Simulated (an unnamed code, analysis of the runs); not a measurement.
# linear Re chain: one bond drawn out, part 3 of 4

How fast does the current decay across a gap in a linear Re chain?

unnamed code; DFT PBEsol, plane waves, PAW; relaxation of a chain's period (the session's first sound run).

So far, conductance of the junction (G₀): step 4 (the open system, stretch of the bond -0.2 Å, k-mesh 1×1×5) 5.69; step 5 (stretch of the bond 0.3 Å) 5.19.

## 6. Landauer integrals

This step: Landauer integrals over the computed T(E), interpolated linearly between its energies (analysis of the runs above).

Conductance and thermopower are moments of T(E) over the thermal window; sliding the window along E stands for a gate that leaves T(E) rigid.

Numbers from this step:

```yaml
conductance_at_300_k_interpolated_from_t_e: 5.192 G₀
thermopower_at_300_k: -1.080 μV/K
lorenz_number_over_l0: 0.9953
```

T(E) held rigid; rough near sharp steps of T(E). Conductance at 300 K against shift of the leads' level:

```csv
shift of the leads' level (eV),conductance at 300 K (G₀)
-1.65,2.99
-1.55,3.04
-1.40,3.11
-1.30,3.17
-1.20,3.44
-1.10,3.86
-0.95,4.21
-0.85,4.37
-0.75,4.45
-0.65,4.48
-0.50,4.53
-0.40,4.63
-0.30,4.77
-0.15,5.01
-0.05,5.15
0.05,5.22
0.15,5.24
0.30,5.17
0.40,5.07
0.50,4.97
0.65,4.82
0.75,4.71
0.85,4.53
0.95,4.28
1.10,3.66
1.20,3.46
1.30,3.44
1.40,3.42
1.55,3.38
1.65,3.34
```

T(E) held rigid; rough near sharp steps of T(E). Table of thermopower at 300 K by shift of the leads' level:

```
shift of the leads' level (eV)  thermopower at 300 K (μV/K)
                         -1.65                        -1.25
                         -1.55                        -1.12
                         -1.40                        -1.12
                         -1.30                        -2.61
                         -1.20                        -9.26
                         -1.10                        -6.02
                         -0.95                        -3.30
                         -0.85                        -2.04
                         -0.75                       -0.794
                         -0.65                       -0.375
                         -0.50                        -1.11
                         -0.40                        -1.88
                         -0.30                        -2.40
                         -0.15                        -2.22
                         -0.05                        -1.51
                          0.05                       -0.644
                          0.15                        0.170
                          0.30                         1.11
                          0.40                         1.44
                          0.50                         1.51
                          0.65                         1.58
                          0.75                         2.14
                          0.85                         3.43
                          0.95                         5.33
                          1.10                         8.08
                          1.20                         1.22
                          1.30                        0.412
                          1.40                        0.487
                          1.55                        0.744
                          1.65                         1.05
```

The two levels move by half the bias each and T(E) is held rigid. Current from the zero-bias T(E) against bias:

```
bias (V)  current from the zero-bias T(E) (μA)
   0.000                                     0
   0.100                                  40.2
   0.200                                  80.3
   0.300                                   120
   0.400                                   160
   0.500                                   199
   0.600                                   238
   0.700                                   276
   0.800                                   314
   0.900                                   351
   1.000                                   388
   1.100                                   425
   1.200                                   461
   1.300                                   497
   1.400                                   533
   1.500                                   569
   1.600                                   604
   1.700                                   639
   1.800                                   673
   1.900                                   706
   2.000                                   739
```

By hand, Mott's formula: S = −(π²k²T/3e) d ln T/dE, and π²k²T/3e = 7.33 μV/K × eV at 300 K. The computed T is 5.12 at -0.075 eV and 5.24 at +0.065 eV, so d ln T/dE ≈ 0.154 per eV and S ≈ -1.13 μV/K, against -1.08 from the integrals.

The thermopower is -1.08 μV/K. The Lorenz ratio is 1.00, where the Wiedemann-Franz law gives 1. Moving the level by up to 0.1 eV either way gives -1.9 to -0.22 μV/K.

## 7. Transmission, stretch of the bond 0.7 Å, k-mesh 1×1×5

This step: DFT PBEsol, plane waves, PAW; transmission of a junction in a chain (unnamed code).

The bond is now opened by 0.7 Å, the other bonds kept.

The cell differs from the one that the last finished run ended in (c 27.030 → 27.430 Å).

input.yaml

```yaml
crystal:
  lattice:
    - [7.5, 0.0, 0.0]
    - [0.0, 7.5, 0.0]
    - [0.0, 0.0, 27.4299144808]
  atoms:
    - { symbol: Re, position: [0.5, 0.5, 0.0] }
    - { symbol: Re, position: [0.5, 0.5, 0.081206701] }
    - { symbol: Re, position: [0.5, 0.5, 0.162413403] }
    - { symbol: Re, position: [0.5, 0.5, 0.243620104] }
    - { symbol: Re, position: [0.5, 0.5, 0.324826805] }
    - { symbol: Re, position: [0.5, 0.5, 0.406033507] }
    - { symbol: Re, position: [0.5, 0.5, 0.512759792] }
    - { symbol: Re, position: [0.5, 0.5, 0.593966493] }
    - { symbol: Re, position: [0.5, 0.5, 0.675173195] }
    - { symbol: Re, position: [0.5, 0.5, 0.756379896] }
    - { symbol: Re, position: [0.5, 0.5, 0.837586597] }
    - { symbol: Re, position: [0.5, 0.5, 0.918793299] }
kpoints:
  mp_grid: { grid: [1, 1, 5] }
scf:
  occupations: { method: fermi_dirac, width: 0.05 }
hamiltonian:
  xc: pbesol
output:
  transmission:
    e_range: [-2, 2]
    de: 0.035
    kmesh: [1, 1]
    reduced_basis: true
    leads: [[11, 0]]
  dos: { projected: true, e_range: [-4, 3] }
  write_potential: true
  write_density: true
  volumetric_format: npy
```

The run is started by

```bash
> dft run input.yaml --threads 4 --pin off --max-ram 8192MiB --backend cpu --events-out ev --progress --plain --runs-dir out
```

Numbers of over 12 decimals in the logs are rounded to 6 here.

The log of the run:

```text
[...]
Crystal: 12 atoms, lattice volume = 1542.933 Å³
Basis set: ecut = 420 eV, 30243 PW (Γ)
Bands: 108, of which v1, the nominal top of the filled ones, is band 90 counted from 1 (89 counted from 0)
Symmetry: 16 space group operations
[...]
k-points: 3 of 5
[...]
basis      : 497 plane waves across, 35 finite elements along
  points     : 1, standing for a mesh of 1 x 1
[...]
filled         : 5.4 meV over the level at which it is neutral
    channels       : 6.000000e0 a spin
[...]
junction   : crystal 0 to crystal 0, -0.42 to 24.79 Å
    transmission   : 2.996013e0 a spin
[...]
conductance    : 4.1235e14 S/m² at 300 K (4.1239e14 on every other energy)
[...]
resistance     : 1.2152e-3 Ω µm² beyond half of each lead's own
[key lines of the parts left out:]
SCF converged after 12 iterations
Free energy (F): -128776.159457 eV
Fermi energy:    -1.713449 eV
```

Elapsed: 35 s, on 4 threads of Arm Neoverse V2, shared host; peak memory 2.5 GiB; 2.1 min of CPU time.

Transmission, one spin against energy, zero at the Fermi level:

| energy (eV) | transmission, one spin |
| --- | --- |
| -2.000 | 1.39 |
| -1.790 | 1.49 |
| -1.615 | 1.57 |
| -1.405 | 1.66 |
| -1.195 | 1.80 |
| -0.985 | 2.06 |
| -0.810 | 2.22 |
| -0.600 | 2.31 |
| -0.390 | 2.43 |
| -0.215 | 2.64 |
| -0.005 | 3.00 |
| 0.100 | 3.08 |
| 0.205 | 3.04 |
| 0.415 | 2.79 |
| 0.590 | 2.63 |
| 0.800 | 2.50 |
| 1.010 | 2.34 |
| 1.185 | 2.25 |
| 1.395 | 2.25 |
| 1.605 | 2.25 |
| 1.815 | 2.24 |

The conductance is 2.99 G₀, with 6 channels a spin open in the lead. The conductance is 0.58 times that of the last run that gave one. The lead's Hamiltonian steps by 14.6 meV, which the program lets pass, though it counts in the error estimate.

## 8. The open system, stretch of the bond 1.2 Å, k-mesh 1×1×5

The bond is now opened by 1.2 Å, the other bonds kept.

The cell differs from the one that the last finished run ended in (c 27.430 → 27.930 Å).

input.yaml, the sections that differ from step 7:

```yaml
crystal:
  lattice:
    - [7.5, 0.0, 0.0]
    - [0.0, 7.5, 0.0]
    - [0.0, 0.0, 27.9299144808]
  atoms:
    - { symbol: Re, position: [0.5, 0.5, 0.0] }
    - { symbol: Re, position: [0.5, 0.5, 0.079752943] }
    - { symbol: Re, position: [0.5, 0.5, 0.159505886] }
    - { symbol: Re, position: [0.5, 0.5, 0.239258829] }
    - { symbol: Re, position: [0.5, 0.5, 0.319011771] }
    - { symbol: Re, position: [0.5, 0.5, 0.398764714] }
    - { symbol: Re, position: [0.5, 0.5, 0.521482343] }
    - { symbol: Re, position: [0.5, 0.5, 0.601235286] }
    - { symbol: Re, position: [0.5, 0.5, 0.680988229] }
    - { symbol: Re, position: [0.5, 0.5, 0.760741171] }
    - { symbol: Re, position: [0.5, 0.5, 0.840494114] }
    - { symbol: Re, position: [0.5, 0.5, 0.920247057] }
# kpoints, scf, hamiltonian, output: as in step 7
```

The log of the run:

```text
[...]
Crystal: 12 atoms, lattice volume = 1571.058 Å³
Basis set: ecut = 420 eV, 30733 PW (Γ)
Bands: 108, of which v1, the nominal top of the filled ones, is band 90 counted from 1 (89 counted from 0)
Symmetry: 16 space group operations
[...]
k-points: 3 of 5
[...]
basis      : 497 plane waves across, 35 finite elements along
  points     : 1, standing for a mesh of 1 x 1
[...]
filled         : 12.9 meV over the level at which it is neutral
    channels       : 6.000000e0 a spin
[...]
junction   : crystal 0 to crystal 0, -0.42 to 25.29 Å
    transmission   : 1.436401e0 a spin
[...]
conductance    : 1.9782e14 S/m² at 300 K (1.9784e14 on every other energy)
[...]
resistance     : 3.8451e-3 Ω µm² beyond half of each lead's own
[key lines of the parts left out:]
SCF converged after 11 iterations
Free energy (F): -128775.409819 eV
Fermi energy:    -1.756028 eV
```

Wall time 34 s (4 threads); peak memory 2.5 GiB; 2.1 min of CPU time.

Table of transmission, one spin by energy, zero at the Fermi level:

energy (eV), transmission, one spin and a bar from the least value:
```
   -2.000       0.78 
   -1.790       0.87 ####
   -1.615       0.92 ######
   -1.405       0.98 #########
   -1.195       1.05 ############
   -0.985       1.14 ################
   -0.810       1.19 ##################
   -0.600       1.23 ####################
   -0.390       1.27 ######################
   -0.215       1.33 ########################
   -0.005       1.44 #############################
    0.135       1.47 ##############################
    0.205       1.46 #############################
    0.415       1.39 ###########################
    0.590       1.37 ##########################
    0.800       1.37 ##########################
    1.010       1.36 #########################
    1.185       1.36 #########################
    1.395       1.39 ##########################
    1.605       1.41 ###########################
    1.815       1.43 ############################
    1.885       1.43 ############################
```

The conductance is 1.44 G₀, with 6 channels a spin open in the lead. The conductance is 0.48 times that of the last run that gave one. The lead's Hamiltonian steps by 14.8 meV, which the program lets pass, though it counts in the error estimate.

## 9. The open system, stretch of the bond 1.8 Å, k-mesh 1×1×5

The bond is now opened by 1.8 Å, the other bonds kept.

The cell differs from the one that the last finished run ended in (c 27.930 → 28.530 Å).

input.yaml

```yaml
crystal:
  lattice:
    - [7.5, 0.0, 0.0]
    - [0.0, 7.5, 0.0]
    - [0.0, 0.0, 28.5299144808]
  atoms:
    - { symbol: Re, position: [0.5, 0.5, 0.0] }
    - { symbol: Re, position: [0.5, 0.5, 0.078075694] }
    - { symbol: Re, position: [0.5, 0.5, 0.156151388] }
    - { symbol: Re, position: [0.5, 0.5, 0.234227082] }
    - { symbol: Re, position: [0.5, 0.5, 0.312302776] }
    - { symbol: Re, position: [0.5, 0.5, 0.39037847] }
    - { symbol: Re, position: [0.5, 0.5, 0.531545836] }
    - { symbol: Re, position: [0.5, 0.5, 0.60962153] }
    - { symbol: Re, position: [0.5, 0.5, 0.687697224] }
    - { symbol: Re, position: [0.5, 0.5, 0.765772918] }
    - { symbol: Re, position: [0.5, 0.5, 0.843848612] }
    - { symbol: Re, position: [0.5, 0.5, 0.921924306] }
kpoints:
  mp_grid: { grid: [1, 1, 5] }
scf:
  occupations: { method: fermi_dirac, width: 0.05 }
hamiltonian:
  xc: pbesol
output:
  transmission:
    e_range: [-2, 2]
    de: 0.035
    kmesh: [1, 1]
    reduced_basis: true
    leads: [[11, 0]]
  dos: { projected: true, e_range: [-4, 3] }
  write_potential: true
  write_density: true
  volumetric_format: npy
  elf: true
```

The log of the run:

```text
[...]
Crystal: 12 atoms, lattice volume = 1604.808 Å³
Basis set: ecut = 420 eV, 31391 PW (Γ)
Bands: 108, of which v1, the nominal top of the filled ones, is band 90 counted from 1 (89 counted from 0)
Symmetry: 16 space group operations
[...]
k-points: 3 of 5
[...]
basis      : 497 plane waves across, 36 finite elements along
  points     : 1, standing for a mesh of 1 x 1
[...]
filled         : 21.2 meV over the level at which it is neutral
    channels       : 6.000000e0 a spin
[...]
junction   : crystal 0 to crystal 0, -0.42 to 25.89 Å
    transmission   : 7.272263e-1 a spin
[...]
conductance    : 1.0022e14 S/m² at 300 K (1.0023e14 on every other energy)
[...]
resistance     : 8.7677e-3 Ω µm² beyond half of each lead's own
[key lines of the parts left out:]
SCF converged after 13 iterations
Free energy (F): -128774.926064 eV
Fermi energy:    -1.804927 eV
```

It took 43 s on 4 threads; peak memory 2.5 GiB; 2.7 min of CPU time.

The conductance is 0.728 G₀, with 6 channels a spin open in the lead. The conductance is 0.51 times that of the last run that gave one. The lead's Hamiltonian steps by 9.9 meV, which the program lets pass, though it counts in the error estimate.

## 10. Landauer integrals

This step: Landauer integrals over the computed T(E), interpolated linearly between its energies (analysis of the runs above).

This step gave:

```yaml
conductance_at_300_k_interpolated_from_t_e: 0.7276 G₀
thermopower_at_300_k: -1.082 μV/K
lorenz_number_over_l0: 0.9985
```

T(E) held rigid; rough near sharp steps of T(E). The conductance at 300 K by shift of the leads' level:

shift of the leads' level (eV), conductance at 300 K (G₀) and a bar from the least value:
```
    -1.65      0.398 
    -1.55      0.428 ##
    -1.40      0.474 #####
    -1.30      0.504 #######
    -1.20      0.535 ########
    -1.10      0.566 ##########
    -0.95      0.607 #############
    -0.85      0.630 ##############
    -0.75      0.650 ###############
    -0.65      0.665 ################
    -0.50      0.682 #################
    -0.40      0.690 ##################
    -0.30      0.698 ##################
    -0.15      0.711 ###################
    -0.05      0.722 ####################
     0.05      0.733 #####################
     0.15      0.740 #####################
     0.30      0.747 #####################
     0.40      0.753 ######################
     0.50      0.761 ######################
     0.65      0.779 #######################
     0.75      0.791 ########################
     0.85      0.804 #########################
     0.95      0.817 ##########################
     1.10      0.835 ###########################
     1.20      0.846 ############################
     1.30      0.857 ############################
     1.40      0.867 #############################
     1.55      0.879 ##############################
     1.65      0.885 ##############################
```

T(E) held rigid; rough near sharp steps of T(E). Thermopower at 300 K against shift of the leads' level:

shift of the leads' level (eV), thermopower at 300 K (μV/K) and a bar from the least value:
```
    -1.65      -5.68 
    -1.55      -5.19 ###
    -1.45      -4.86 #####
    -1.40      -4.72 ######
    -1.30      -4.47 #######
    -1.20      -4.29 ########
    -1.10      -3.80 ###########
    -1.05      -3.53 ############
    -0.95      -3.03 ###############
    -0.85      -2.47 ##################
    -0.75      -1.92 ######################
    -0.65      -1.48 ########################
    -0.60      -1.30 #########################
    -0.50      -1.02 ###########################
    -0.40      -0.85 ############################
    -0.30      -0.83 ############################
    -0.20      -0.95 ###########################
    -0.15      -1.04 ###########################
    -0.05      -1.14 ##########################
     0.05      -0.94 ###########################
     0.15      -0.56 #############################
     0.20      -0.44 ##############################
     0.30      -0.46 ##############################
     0.40      -0.71 ############################
     0.50      -0.96 ###########################
     0.60      -1.13 ##########################
     0.65      -1.17 ##########################
     0.75      -1.20 ##########################
     0.85      -1.16 ##########################
     0.95      -1.11 ##########################
     1.05      -1.03 ###########################
     1.10      -1.01 ###########################
     1.20      -0.97 ###########################
     1.30      -0.87 ############################
     1.40      -0.76 ############################
     1.45      -0.71 ############################
     1.55      -0.60 #############################
     1.65      -0.44 ##############################
```

The two levels move by half the bias each and T(E) is held rigid. The current from the zero-bias T(E) by bias:

| bias (V) | current from the zero-bias T(E) (μA) |
| --- | --- |
| 0.000 | 0 |
| 0.100 | 5.64 |
| 0.200 | 11.3 |
| 0.300 | 16.9 |
| 0.400 | 22.5 |
| 0.500 | 28.1 |
| 0.600 | 33.7 |
| 0.700 | 39.3 |
| 0.800 | 44.9 |
| 0.900 | 50.5 |
| 1.000 | 56.1 |
| 1.100 | 61.7 |
| 1.200 | 67.3 |
| 1.300 | 72.9 |
| 1.400 | 78.5 |
| 1.500 | 84.0 |
| 1.600 | 89.6 |
| 1.700 | 95.2 |
| 1.800 | 101 |
| 1.900 | 106 |
| 2.000 | 112 |

The thermopower is -1.08 μV/K. The Lorenz ratio is 1.00, where the Wiedemann-Franz law gives 1. Moving the level by up to 0.1 eV either way gives -1.1 to -0.75 μV/K.

## 11. Transmission between the leads, stretch of the bond 2.5 Å, k-mesh 1×1×5

This step: DFT PBEsol, plane waves, PAW; transmission of a junction in a chain (unnamed code).

The bond is now opened by 2.5 Å, the other bonds kept.

The cell differs from the one that the last finished run ended in (c 28.530 → 29.230 Å).

input.yaml

```yaml
crystal:
  lattice:
    - [7.5, 0.0, 0.0]
    - [0.0, 7.5, 0.0]
    - [0.0, 0.0, 29.2299144808]
  atoms:
    - { symbol: Re, position: [0.5, 0.5, 0.0] }
    - { symbol: Re, position: [0.5, 0.5, 0.076205932] }
    - { symbol: Re, position: [0.5, 0.5, 0.152411864] }
    - { symbol: Re, position: [0.5, 0.5, 0.228617796] }
    - { symbol: Re, position: [0.5, 0.5, 0.304823728] }
    - { symbol: Re, position: [0.5, 0.5, 0.38102966] }
    - { symbol: Re, position: [0.5, 0.5, 0.542764408] }
    - { symbol: Re, position: [0.5, 0.5, 0.61897034] }
    - { symbol: Re, position: [0.5, 0.5, 0.695176272] }
    - { symbol: Re, position: [0.5, 0.5, 0.771382204] }
    - { symbol: Re, position: [0.5, 0.5, 0.847588136] }
    - { symbol: Re, position: [0.5, 0.5, 0.923794068] }
kpoints:
  mp_grid: { grid: [1, 1, 5] }
scf:
  occupations: { method: fermi_dirac, width: 0.05 }
hamiltonian:
  xc: pbesol
output:
  transmission:
    e_range: [-2, 2]
    de: 0.035
    kmesh: [1, 1]
    reduced_basis: true
    leads: [[11, 0]]
  dos: { projected: true, e_range: [-4, 3] }
  write_potential: true
  write_density: true
  volumetric_format: npy
```

The log of the run:

```text
[...]
Crystal: 12 atoms, lattice volume = 1644.183 Å³
Basis set: ecut = 420 eV, 32185 PW (Γ)
Bands: 108, of which v1, the nominal top of the filled ones, is band 90 counted from 1 (89 counted from 0)
Symmetry: 16 space group operations
[...]
k-points: 3 of 5
[...]
basis      : 497 plane waves across, 37 finite elements along
  points     : 1, standing for a mesh of 1 x 1
[...]
filled         : 23.8 meV over the level at which it is neutral
    channels       : 6.000000e0 a spin
[...]
junction   : crystal 0 to crystal 0, -0.42 to 26.59 Å
    transmission   : 2.683659e-1 a spin
[...]
conductance    : 3.7014e13 S/m² at 300 K (3.7020e13 on every other energy)
[...]
resistance     : 2.5807e-2 Ω µm² beyond half of each lead's own
[key lines of the parts left out:]
SCF converged after 13 iterations
Free energy (F): -128774.708144 eV
Fermi energy:    -1.855330 eV
```

The job ended after 44 s (4 threads; peak memory 2.6 GiB).

The conductance is 0.269 G₀, with 6 channels a spin open in the lead. The conductance is 0.37 times that of the last run that gave one. The lead's Hamiltonian steps by 5.7 meV, which the program lets pass, though it counts in the error estimate.

(Continued in part 4 of 4.)

[Logs are printed without paths, hosts, clocks, repeated set-up lines and the standing remarks that a program may print on its own settings, such as how far it seeks lower states.]

[Hosts, paths, dates, database ids (printed as entryN), source tags and the programs' standing remarks are cut or masked in the printed files.]
